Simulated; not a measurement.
# WS2/WSe2 (van der Waals superlattice) (P3m1): band gap by G0W0 on PBEsol, part 2 of 3

How far does one-shot GW move the PBEsol gap of WS2/WSe2 (van der Waals superlattice) (P3m1)?

PBEsol, then G0W0 on it, plane waves, PAW. Known limits of the many-body steps: finite bands, screening cutoff and k mesh; no spin-orbit coupling in G0W0.

So far. Step 2 (Relaxation): The program's warnings for this run: band table not solved further. The relaxed cell has a = 3.170, c = 12.098 Å (conventional setting).

## (3) Bands along the symmetry lines

Levels along a band path and on the mesh show where this functional puts the band edges.

This step: DFT, PBEsol, plane waves, PAW; PAW set soft_1.

Input file input.yaml:

```yaml
crystal:
  lattice:
    - [3.1704869333, 0.0, 0.0]
    - [-1.5852434667, 2.7457222266, 0.0]
    - [0.0, 0.0, 12.0980131729]
  atoms:
    - { symbol: W, position: [0.3333333333, 0.6666666667, 0.245847943] }
    - { symbol: S, position: [0.6666666667, 0.3333333333, 0.3741649112] }
    - { symbol: S, position: [0.6666666667, 0.3333333333, 0.1175302787] }
    - { symbol: W, position: [0.6666666667, 0.3333333333, 0.7462670013] }
    - { symbol: Se, position: [0.3333333333, 0.6666666667, 0.887178422] }
    - { symbol: Se, position: [0.3333333333, 0.6666666667, 0.605352138] }
kpoints:
  mp_grid: { grid: [12, 12, 2] }
  band_path:
    path:
      - [[0.0, 0.0, 0.0], [0.5, 0.0, 0.0], [0.33333333, 0.33333333, 0.0], [0.0, 0.0, 0.0], [0.0, 0.0, 0.5], [0.5, 0.0, 0.5], [0.33333333, 0.33333333, 0.5], [0.0, 0.0, 0.5]]
      - [[0.5, 0.0, 0.5], [0.5, 0.0, 0.0]]
      - [[0.33333333, 0.33333333, 0.5], [0.33333333, 0.33333333, 0.0]]
    npoints: 10
hamiltonian:
  xc: pbesol
  pseudopotentials: { kind: paw, paw: { folder: soft_1 }, xc_functional: pbe }
scf:
  occupations: { method: fermi_dirac, width: 0.02 }
  n_extra_bands: 6
output:
  eigenvalues: true
  forces: true
  stress: true
  write_density: true
  write_potential: true
  elf: true
  volumetric_format: npy
```

Run with:

```console
$ dft run input.yaml --threads 3 --pin off --max-ram 92160MiB --backend cuda --events-out ev --progress --plain --runs-dir out --devices 1 --max-vram 13GiB
```

Numbers of over 12 decimals in the logs are rounded to 6 here.

The log of the run:

```text
[...]
GPUs: using 1 of 1 available (devices: 1).
[...]
GPU FFT provider: cuFFT
GPU libraries: cuBLAS 13.8.2, cuFFT 12.4.0, cuSOLVER 12.3.4
Crystal: 6 atoms, lattice volume = 105.317 Å³
Basis set: ecut = 420 eV, 2045 PW (Γ), exchange–correlation on 48×48×162 points (8 copies of the dense FFT grid, shifted against one another)
Bands: 42, of which v1, the nominal top of the filled ones, is band 36 counted from 1 (35 counted from 0)
Symmetry: 6 space group operations
[...]
k-points: 38 of 288 (time reversal used)
[...]
GPU buffer pool allocated for 46656 grid points (all kernels)
[...]
SCF iter   1: F=—  HF=-33138.923839 eV  |F-HF|=—  |Δ(HF+E_count)|=         —  Δρ=4.18e-2  dr2=5.74e0  ethr=3.10e-3  ⟨swp⟩=7.3  Hψ=6681  notcnv=0
[...]
SCF iter   9: F=-33137.719229 eV  HF=-33137.719229 eV  |F-HF|=3.64e-10  |Δ(HF+E_count)|=   1.04e-7  Δρ=3.41e-6  dr2=8.02e-9  ethr=1.39e-10  ⟨swp⟩=19.7  Hψ=17241  notcnv=0
SCF 1 converged in 9 iterations: F = -33137.719229 eV  dr2 = 8.02e-9
[...]
NSCF: frozen V_eff on 93 k-points
SCF converged after 9 iterations
Free energy (F): -33137.719229 eV
[...]
Internal energy: -33137.719229 eV  (E = F + TS)
E sigma→0 (E₀):  -33137.719229 eV
Fermi energy:    13.868052 eV
[...]
--- Forces (eV/Å), atoms counted from 1 ---
  atom   1  W      0.00000000     0.00000000     0.00317367
  atom   2  S     -0.00000000    -0.00000000    -0.01276294
  atom   3  S      0.00000000    -0.00000000     0.01977461
  atom   4  W     -0.00000000    -0.00000000    -0.00342704
  atom   5  Se     0.00000000     0.00000000    -0.01776339
  atom   6  Se     0.00000000     0.00000000     0.01100469
  max |Σ_I F_I| component: 3.89e-7 eV/Å
--- Stress (GPa, compression-positive) ---
        4.138385       0.000000      -0.000000
        0.000000       4.138385      -0.000000
       -0.000000      -0.000000       4.255480
  P = ⅓ Tr σ = 4.1774 GPa (41.774 kbar)
--- Band table (eV; the first three rows and the last of 38) ---
  k-point 0: bands = [... 32 lower, 12.3606, 12.3606, 12.5218, 13.5433, 15.5076, 15.5076, 15.6805, 15.6805, ... 2 higher]
  k-point 1: bands = [... 32 lower, 12.3579, 12.3579, 13.2266, 13.3605, 15.5031, 15.5031, 15.6975, 15.6975, ... 2 higher]
  k-point 2: bands = [... 32 lower, 12.0488, 12.1540, 12.7109, 13.2790, 15.4491, 15.5576, 15.5628, 15.7262, ... 2 higher]
  k-point 37: bands = [... 32 lower, 10.2032, 10.5821, 12.5500, 13.1701, 14.4197, 15.3946, 15.6817, 15.8627, ... 2 higher]
```

Wall time 9.6 s (1 × NVIDIA H100 80GB HBM3 (shared by 6 runs) with 3 threads of AMD EPYC 7R13 (Zen 3), shared host); peak memory 1 GiB; 5.6 s of CPU time.

Numbers from this step:

- pressure: 4.177 GPa
- filled bands: 36
- gap: 0.6853 eV
- valence top at: Γ
- conduction bottom at: k = (0.167, 0.167, 0.000)
- least direct gap: 1.148 eV

Over mesh and path the gap is 0.685 eV, from k = Γ to k = (0.167, 0.167, 0.000). The least direct gap found is 1.148 eV, at k = (0.333, 0.333, 0.000). The pressure in this cell is 4 GPa; the cell is kept.

Electronic bands along the path, in eV, zero at the top of the highest nominally filled band:

```csv
point,band 33,band 34,band 35,band 36,band 37,band 38,band 39,band 40
Γ,-1.18,-1.18,-1.02,0.00,1.96,1.96,2.14,2.14
halfway,-1.87,-1.70,-1.54,-1.46,1.18,1.59,2.21,2.28
M,-2.28,-1.97,-1.43,-0.86,1.96,2.26,2.69,2.80
halfway,-3.01,-2.45,-1.49,-0.64,1.62,2.20,2.24,2.68
K,-2.88,-2.67,-1.01,-0.27,0.88,1.46,1.85,2.97
halfway,-2.13,-1.80,-1.59,-1.06,0.69,1.71,1.94,2.08
Γ,-1.18,-1.18,-1.02,0.00,1.96,1.96,2.14,2.14
halfway,-1.18,-1.18,-0.62,-0.05,1.96,1.96,2.15,2.15
A,-1.19,-1.19,-0.32,-0.18,1.96,1.96,2.15,2.15
halfway,-2.23,-1.72,-1.54,-1.41,1.63,1.66,1.67,2.31
L,-2.24,-1.88,-1.45,-0.90,1.95,2.45,2.68,2.75
halfway,-2.93,-2.81,-1.39,-0.69,1.63,2.30,2.46,2.71
H,-3.34,-2.96,-0.99,-0.37,0.88,1.85,2.14,2.32
halfway,-2.15,-1.88,-1.64,-1.04,1.14,1.22,1.97,2.32
A,-1.19,-1.19,-0.32,-0.18,1.96,1.96,2.15,2.15
jump to L,-2.24,-1.88,-1.45,-0.90,1.95,2.45,2.68,2.75
halfway,-2.26,-1.92,-1.44,-0.88,1.96,2.35,2.69,2.78
M,-2.28,-1.97,-1.43,-0.86,1.96,2.26,2.69,2.80
jump to H,-3.34,-2.96,-0.99,-0.37,0.88,1.85,2.14,2.32
halfway,-3.04,-2.79,-1.00,-0.32,0.88,1.68,1.85,2.88
K,-2.88,-2.67,-1.01,-0.27,0.88,1.46,1.85,2.97
```

Valence density in the ca plane at fractional y = 0.333, with atoms of S and W within 0.2 Å of it. It is the smooth field of the valence electrons, not physical close to the nuclei.

Values in e/Å³, 5 rows by 16 columns, each cell a mean:
```
0.2 0.8 0.9 0.4 0.4 0.9 0.8 0.3 0.1 0.2 0.4 2.0 2.4 0.5 0.2 0.1
0.4 0.9 0.8 0.5 0.4 0.9 0.8 0.5 0.1 0.1 0.5 4.3 4.8 0.7 0.1 0.1
0.2 0.8 0.9 0.5 0.4 0.9 0.8 0.3 0.1 0.2 0.4 2.1 2.5 0.5 0.3 0.1
0.1 0.2 0.3 0.5 0.6 0.3 0.2 0.1 0.2 0.5 0.5 0.4 0.4 0.4 0.5 0.2
0.1 0.2 0.3 0.5 0.6 0.3 0.2 0.1 0.2 0.5 0.5 0.3 0.4 0.4 0.5 0.2
```
Columns run along c (12.1 Å), rows up along a (3.2 Å). Atoms in or near the plane, at fractional coordinates: S at (0.37, 0.67), S at (0.12, 0.67), W at (0.75, 0.67).

ELF in the ca plane at fractional y = 0.333, with atoms of S and W within 0.2 Å of it. It is the smooth field of the valence electrons, not physical close to the nuclei.

Ten even steps from '0' (0.01) to '9' (0.93), each cell a mean:
```
1688886322688897202455424553355421
4995267423773499610123247565232100
5992037423740189710012256146321000
3896477423774599510133247665233210
1588886322588886212456423542466531
0134542232245531026777642223677763
0001211243112100037877654335677774
0145653222246542025777642223577763
```
Columns run along c (12.1 Å), rows up along a (3.2 Å). Atoms in or near the plane, at fractional coordinates: S at (0.37, 0.67), S at (0.12, 0.67), W at (0.75, 0.67).

## (4) G0W0 on the 9×9×2 mesh

G0W0 replaces the xc potential by a self-energy built once from the orbitals of the start. Levels are corrected in the window of bands that the input names, at points of the mesh.

This step: G0W0 on PBEsol, plane waves, PAW; PAW set soft_1.

input.yaml, the sections that differ from step 3:

```yaml
kpoints:
  mp_grid: { grid: [9, 9, 2] }
scf:
  occupations: { method: fixed }
gw:
  n_empty_bands: 439
  ecut_chi: 150.0
  qp_bands: [v2, c2]
  qp_kpoints: band_edges
  screening: { model: contour_deformation }
# crystal, hamiltonian: as in step 3
# output: removed
```

The log of the run:

```text
GPUs: using 1 of 1 available (devices: 1).
[...]
GPU FFT provider: cuFFT
GPU libraries: cuBLAS 13.8.2, cuFFT 12.4.0, cuSOLVER 12.3.4
Crystal: 6 atoms, lattice volume = 105.317 Å³
Basis set: ecut = 420 eV, 2045 PW (Γ)
Bands: 44, of which v1, the nominal top of the filled ones, is band 36 counted from 1 (35 counted from 0)
Symmetry: 6 space group operations
[...]
k-points: 24 of 162 (time reversal used)
[...]
GPU buffer pool allocated for 46656 grid points (all kernels)
[...]
SCF iter   1: F=—  HF=-33138.923113 eV  |F-HF|=—  |Δ(HF+E_count)|=         —  Δρ=4.18e-2  dr2=5.74e0  ethr=3.10e-3  ⟨swp⟩=5.0  Hψ=3774  notcnv=0  defer=128
[...]
SCF iter  10: F=-33137.718966 eV  HF=-33137.718966 eV  |F-HF|=8.80e-10  |Δ(HF+E_count)|=   2.18e-7  Δρ=3.52e-6  dr2=1.62e-8  ethr=1.39e-10  ⟨swp⟩=10.6  Hψ=4173  notcnv=0
SCF 1 converged in 10 iterations: F = -33137.718966 eV  dr2 = 1.62e-8
[...]
NSCF: frozen V_eff on 24 k-points, pencils in batches of 32, up to order 176
the band table was solved once the SCF had ended and its energy, with any forces and stress, was formed, with the checks that follow a solve (4359 applications of the Hamiltonian). They found nothing against the state; the energy, forces and stress were not computed again (output.eigenvalues in the input reference)
[...]
G₀W₀ screening: q 1/24
[... further progress lines ...]
[...]
SCF converged after 10 iterations
Free energy (F): -33137.718966 eV
[...]
Internal energy: -33137.718966 eV  (E = F + TS)
E sigma→0 (E₀):  -33137.718966 eV
Fermi energy:    13.543273 eV
[...]
--- Band table (eV; the first three rows and the last of 24) ---
  k-point 0: bands = [... 32 lower, 12.3605, 12.3605, 12.5218, 13.5433, 15.5077, 15.5077, 15.6807, 15.6807, ... 4 higher]
  k-point 1: bands = [... 32 lower, 12.3578, 12.3578, 13.2265, 13.3604, 15.5032, 15.5032, 15.6977, 15.6977, ... 4 higher]
  k-point 2: bands = [... 32 lower, 12.0127, 12.0695, 12.6730, 13.0861, 15.4442, 15.4465, 15.4848, 15.8748, ... 4 higher]
  k-point 23: bands = [... 32 lower, 10.2033, 10.5821, 12.5501, 13.1701, 14.4197, 15.3944, 15.6816, 15.8627, ... 4 higher]
--- G₀W₀: contour deformation, 8 samples at zero and on the imaginary axis and 1 off it, 162 q-points, 439 empty bands' worth ---
  eigenvalues of the whole cell's RPA ε∞ on this k-mesh (on a slab, of 1 + 4πα/V) = 8.8691, 15.0940, 15.0940; static W/v taken at q = 0 is 0.078491
  gw.qp_kpoints: band_edges: 17 of 24 stored k-points solved, in 1 pass; an edge of the gap read off the rows below is read off those points alone
    valence top: of the k-points left out ik 16 came nearest to being solved in a further pass, in band 36 (counted from 1, as in the quasiparticle table): it holds the edge there only if its correction is more favourable than any solved in that band by at least 0.735 eV; those differ by 0.269 eV
    conduction bottom: of the k-points left out ik 14 came nearest to being solved in a further pass, in band 37 (counted from 1, as in the quasiparticle table): it holds the edge there only if its correction is more favourable than any solved in that band by at least 0.498 eV; those differ by 0.174 eV
    ik  band        ε_KS         Σx   Σc(E_QP)       V_xc       Z   E_QP_lin       E_QP  E_QP is
     0    35     12.5218   -18.5934     1.5816   -16.5371  0.7706    12.0441    12.0471  root
     0    36     13.5433   -19.4677     0.2537   -19.0692  0.7622    13.3983    13.3985  root
     0    37     15.5077   -13.6425    -4.3701   -18.3094  0.7608    15.8059    15.8045  root
     0    38     15.5077   -13.6425    -4.3701   -18.3094  0.7608    15.8059    15.8045  root
     1    35     13.2265   -19.2747     0.6755   -18.3889  0.7638    13.0158    13.0162  root
     1    36     13.3604   -19.2026     0.4748   -18.5193  0.7639    13.1516    13.1519  root
     1    37     15.5032   -13.6458    -4.3632   -18.3052  0.7609    15.8007    15.7994  root
     1    38     15.5032   -13.6458    -4.3632   -18.3052  0.7609    15.8007    15.7994  root
     2    35     12.6730   -18.7196     1.4528   -16.8226  0.7732    12.2263    12.2287  root
     2    36     13.0861   -19.2344     0.5010   -18.5714  0.7613    12.9239    12.9241  root
     2    37     15.4442   -13.9538    -4.2080   -18.3786  0.7531    15.6618    15.6610  root
     2    38     15.4465   -13.7240    -4.4079   -18.4388  0.7638    15.7549    15.7534  root
     3    35     12.9809   -19.0524     0.6910   -18.1331  0.7634    12.7521    12.7526  root
     3    36     12.9943   -19.2695     0.7779   -18.2819  0.7625    12.7841    12.7846  root
     3    37     15.4261   -13.7464    -4.4358   -18.5022  0.7647    15.7476    15.7461  root
     3    38     15.5132   -14.0249    -4.1820   -18.4116  0.7486    15.7186    15.7179  root
     4    35     12.0317   -18.6582     1.6961   -16.5049  0.7658    11.5713    11.5745  root
     4    36     12.2081   -18.9969     1.0599   -17.7642  0.7530    12.0347    12.0352  root
     4    37     14.7697   -13.5993    -3.9614   -17.7727  0.7673    14.9823    14.9818  root
     4    38     15.1769   -14.3405    -4.1498   -18.7263  0.7539    15.4138    15.4129  root
     6    35     11.8681   -18.7766     1.3136   -17.2702  0.7501    11.6745    11.6752  root
     6    36     12.3975   -19.0850     1.4092   -17.3247  0.7672    12.0446    12.0465  root
     6    37     14.9795   -13.9668    -4.1930   -18.4100  0.7619    15.2307    15.2298  root
     6    38     15.1775   -15.3046    -4.4382   -20.0510  0.7503    15.4875    15.4858  root
     7    35     11.8672   -18.7091     1.3824   -17.1110  0.7502    11.6505    11.6514  root
     7    36     12.3897   -19.0655     1.4181   -17.2941  0.7671    12.0346    12.0365  root
     7    37     15.1854   -15.2846    -4.4528   -20.0465  0.7501    15.4962    15.4945  root
     7    38     15.3342   -14.3339    -4.4165   -19.0235  0.7539    15.6087    15.6073  root
     8    35     12.0663   -18.2822     1.3523   -16.6600  0.7601    11.7951    11.7964  root
     8    36     12.6538   -18.5037     1.3881   -16.7036  0.7742    12.2396    12.2419  root
     8    37     15.4446   -16.4297    -4.8115   -21.6088  0.7415    15.8152    15.8123  root
     8    38     15.6735   -14.4990    -4.6563   -19.4366  0.7463    15.9565    15.9548  root
     9    35     12.0326   -18.1450     1.3989   -16.4606  0.7601    11.7457    11.7471  root
     9    36     12.6234   -18.4386     1.3971   -16.6279  0.7740    12.2075    12.2099  root
     9    37     15.4365   -16.4094    -4.8093   -21.5871  0.7417    15.8078    15.8050  root
     9    38     15.8256   -15.1683    -4.8597   -20.3308  0.7371    16.1308    16.1284  root
    10    35     12.4617   -18.7552     1.5164   -16.7979  0.7719    12.0182    12.0208  root
    10    36     12.4682   -19.1858     0.8756   -18.1415  0.7564    12.2990    12.2994  root
    10    37     14.7583   -13.5837    -3.8448   -17.6224  0.7665    14.9527    14.9523  root
    10    38     15.2909   -14.0907    -4.2191   -18.5448  0.7550    15.5268    15.5259  root
[...]
21    35     12.2003   -18.8080     0.7135   -17.9356  0.7592    12.0410    12.0413  root
    21    36     12.8793   -18.2359     0.6618   -17.3944  0.7628    12.6992    12.6996  root
    21    37     14.9548   -15.6481    -4.1205   -20.0478  0.7542    15.2352    15.2340  root
    21    38     15.5363   -14.5790    -4.2142   -19.0458  0.7596    15.7900    15.7890  root
    22    35     12.5302   -18.5545     0.4105   -18.0089  0.7622    12.3950    12.3952  root
    22    36     13.2704   -18.5561     0.3649   -18.0441  0.7637    13.1232    13.1234  root
    22    37     14.4184   -15.7789    -3.8338   -19.9090  0.7609    14.7157    14.7147  root
    22    38     15.0020   -11.6333    -4.1249   -16.0103  0.7808    15.2549    15.2541  root
    23    35     12.5501   -18.6306     0.3517   -18.1505  0.7625    12.4217    12.4219  root
    23    36     13.1701   -18.1255     0.4014   -17.5727  0.7643    13.0186    13.0189  root
    23    37     14.4197   -15.8006    -3.8342   -19.9314  0.7608    14.7173    14.7163  root
    23    38     15.3944   -15.7833    -4.1581   -20.2257  0.7558    15.6799    15.6787  root
```

Elapsed: 100 s, on 1 × NVIDIA H100 80GB HBM3 (shared by 6 runs) with 3 threads; peak memory 2.4 GiB; 2.9 min of CPU time.

Numbers from this step:

```
bands summed                                    : 475
RPA ε∞ on this mesh (eigenvalues)               : 8.869, 15.09, 15.09
plane waves in the screening matrix             : 463
q-points in the mesh                            : 162
G0W0 gap over the corrected points              : 1.164 eV
k of the valence top                            : 0, 0, 0
k of the conduction bottom                      : 0.1111, 0.2222, 0
starting gap on the mesh                        : 0.8072 eV
Z at the valence top                            : 0.7622
Z at the conduction bottom                      : 0.7709
least direct G0W0 gap over the corrected points : 1.591 eV
```

Over 17 of 24 irreducible mesh points the G0W0 gap is 1.164 eV, from k = Γ to k = (0.111, 0.222, 0.000). The PBEsol gap of this run on the mesh is 0.807 eV. The two states that bound the G0W0 gap lie that far apart at the start, so the correction of the gap is 1.164 − 0.807 = +0.357 eV. The start of this run differs from the step before in mesh (12×12×2 and 9×9×2).

Labels follow the order of the start: v1 is the top filled band, c1 the lowest empty one; levels that stay degenerate share a row, the window can cut a multiplet, doubted levels are not marked in this list, bands outside the window were not corrected, and the list may be a part of the corrected levels. The levels before and after the correction (eV, zero at the valence-band top of each column):

|  | conduction bottom | valence top |
| --- | --- | --- |
| Kohn-Sham | 0.81 | 0.00 |
| G0W0 | 1.16 | 0.00 |

|  | level | occupation | energy (eV) |
| --- | --- | --- | --- |
| Kohn-Sham | Γ v2 | 2 | -1.021 |
| Kohn-Sham | Γ v1 | 2 | 0.000 |
| Kohn-Sham | Γ c1-c2 | 0 | 1.964 |
| Kohn-Sham | (0.111 0.222 0) v2 | 2 | -1.709 |
| Kohn-Sham | (0.111 0.222 0) v1 | 2 | -1.092 |
| Kohn-Sham | (0.111 0.222 0) c1 | 0 | 0.807 |
| Kohn-Sham | (0.111 0.222 0) c2 | 0 | 1.716 |
| G0W0 | Γ v2 | 2 | -1.351 |
| G0W0 | Γ v1 | 2 | 0.000 |
| G0W0 | Γ c1-c2 | 0 | 2.406 |
| G0W0 | (0.111 0.222 0) v2 | 2 | -2.013 |
| G0W0 | (0.111 0.222 0) v1 | 2 | -1.172 |
| G0W0 | (0.111 0.222 0) c1 | 0 | 1.164 |
| G0W0 | (0.111 0.222 0) c2 | 0 | 2.149 |

The parts of the quasiparticle energy for the two states that bound the G0W0 gap, in eV on the run's own scale (QP = start + Σx + Σc − Vxc, with Σc at the quasiparticle energy):

```csv
edge,k,band,start,Σx,Σc,Vxc,Z,QP
valence top,Γ,36,13.543,−19.468,0.254,−19.069,0.762,13.399
conduction bottom,"(0.111, 0.222, 0.000)",37,14.350,−13.484,−3.759,−17.454,0.771,14.562
```

(Continued in part 3 of 3.)

[Paths, hosts, dates, memory and timing lines, banners, echoed tables and standing remarks are left out of the program output.]

[Logs are printed without paths, hosts, clocks, repeated set-up lines and the standing remarks that a program may print on its own settings, such as how far it seeks lower states.]

[Runs of the session that timed out or met a known fault of the program may be left out.]

[Cells called generated may have been cut or substituted from an entry of the Crystallography Open Database or the Materials Project.]

[Hosts, paths, dates, database ids (printed as entryN), source tags and the programs' standing remarks are cut or masked in the printed files.]

[Where an RPA ε∞ is given, it is that of the G0W0 mesh and is not shown converged in it. Names of k-points follow the symmetry that the program found, which can be lower than the space group named. Band edges on a path are those of the sampled points; other points can move an edge, and change direct to indirect where valleys lie close.]

[Hybrid gaps are those of their k-mesh and are not shown converged in it.]
